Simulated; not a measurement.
Computed results, one entry a study.

### CdGa2Mo4, from a guessed structure to a relaxed one

The structure is tetragonal, space group I-4 (No. 82). Conventional cell: a = 5.324 Å, b = 5.324 Å, c = 11.062 Å, α = 90.00°, β = 90.00°, γ = 90.00°. Nearest to Cd lie 8 Mo at 3.39 to 3.55 Å. Nearest to Mo lie 6 Mo at 2.42 to 3.59 Å and 3 Ga at 2.48 to 3.49 Å and 2 Cd at 3.39 to 3.55 Å. Nearest to Ga lie 4 Mo at 2.62 Å. Nearest to Ga lie 4 Mo at 2.48 Å. Farther neighbours are not listed.

```
Cd Mo Ga
1.0
    -2.66190    2.66190    5.53077
     2.66190   -2.66190    5.53077
     2.66190    2.66190   -5.53077
Cd Mo Ga
1 4 2
Cartesian
  0.0000 0.0000 0.0000
  1.2267 -0.5646 3.2867
  0.5646 1.2267 7.7748
  1.4352 3.2265 -2.2440
  2.0973 1.4352 2.2440
  0.0000 0.0000 5.5308
  0.0000 2.6619 2.7654
```

```yaml
method: DFT, PBE, plane-wave PAW, files of the set soft_1, scalar-relativistic, no spin, cell and ions relaxed at zero pressure; PAW set soft_1 (and 1 further level or step)
program: unnamed code
settings_of_one_run: cutoff 420 eV, 7×7×7 k-mesh, Fermi-Dirac occupations, smearing width 0.05 eV, PAW set soft 1
cost: 2 runs, 2.8 min in all on 4 threads of Arm Neoverse V2, shared host (the runs of this entry)
notes: Bands cross the Fermi level, so it is a metal or semimetal at this level. The runs have no spin, and magnetism wasn’t tested.
space_group_relaxed: I-4
conventional_cell: a = 5.324, b = 5.324, c = 11.062 Å; α = 90.0°, β = 90.0°, γ = 90.0°
volume_per_atom: 22.39 Å³ (guess 19.85)
```

CdGa2Mo4 relaxes to I-4 with a = 5.324, b = 5.324 and c = 11.062 Å. The guessed volume was 11 % too small.

[Logs are printed without paths, hosts, clocks, repeated set-up lines and the standing remarks that a program may print on its own settings, such as how far it seeks lower states.]

[Hosts, paths, dates, database ids (printed as entryN), source tags and the programs' standing remarks are cut or masked in the printed files.]
